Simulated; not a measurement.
# Calculated records

**A hypothetical structure for K3F**

Symmetry: Pm-3m, No. 221, cubic system. The conventional cell has a = 5.696 Å, b = 5.696 Å, c = 5.696 Å, α = 90.00°, β = 90.00°, γ = 90.00°. K has 4 F at 4.03 Å and 8 K at 4.03 Å nearest. Nearest to F lie 12 K at 4.03 Å. Farther neighbours and most contacts between anions are not listed.

```
method               : DFT, r2SCAN, plane-wave PAW, files of the set soft_1, scalar-relativistic, no spin, cell and ions relaxed at zero pressure; PAW set soft_1 (and 1 further level or step)
program              : unnamed code
settings of one run  : cutoff 500 eV, 5×5×5 k-mesh, Fermi-Dirac occupations, smearing width 0.05 eV, PAW set soft 1
cost                 : 2 runs, 25 s in all on 4 threads of INTEL XEON PLATINUM 8581C at 2.10GHz (Emerald Rapids), shared host (the runs of this entry)
notes                : Bands cross the Fermi level, so it is a metal or semimetal at this level.
space group, relaxed : Pm-3m
conventional cell    : a = 5.696, b = 5.696, c = 5.696 Å; α = 90.0°, β = 90.0°, γ = 90.0°
volume per atom      : 46.21 Å³ (guess 53.03)
```

K3F relaxes to Pm-3m with a = 5.696, b = 5.696 and c = 5.696 Å. The guessed volume was 15 % too large.

**K3F: relaxing a made-up structure**

It takes space group P6_3/mmc (No. 194, hexagonal). Conventional cell: a = 11.170 Å, b = 11.170 Å, c = 3.677 Å, α = 90.00°, β = 90.00°, γ = 120.00°. Nearest to K lie 2 F at 2.73 Å. Nearest to F lie 6 K at 2.73 Å. Farther neighbours and most contacts between anions are not listed.

```
method               : DFT, r2SCAN, plane-wave PAW, files of the set soft_1, scalar-relativistic, no spin, cell and ions relaxed at zero pressure; PAW set soft_1 (and 1 further level or step)
program              : unnamed code
settings of one run  : cutoff 500 eV, 4×4×4 k-mesh, Fermi-Dirac occupations, smearing width 0.05 eV, PAW set soft 1
cost                 : 2 runs, 2.9 min in all on 4 threads of INTEL XEON PLATINUM 8581C at 2.10GHz (Emerald Rapids), shared host (the runs of this entry)
notes                : Bands cross the Fermi level, so it is a metal or semimetal at this level.
space group, relaxed : P6_3/mmc
conventional cell    : a = 11.170, b = 11.170, c = 3.677 Å; α = 90.0°, β = 90.0°, γ = 120.0°
volume per atom      : 49.67 Å³ (guess 52.91)
```

K3F relaxes to P6_3/mmc with a = 11.170, b = 11.170 and c = 3.677 Å. The guessed volume was 7 % too large.

[Logs are printed without paths, hosts, clocks, repeated set-up lines and the standing remarks that a program may print on its own settings, such as how far it seeks lower states.]

[Hosts, paths, dates, database ids (printed as entryN), source tags and the programs' standing remarks are cut or masked in the printed files.]
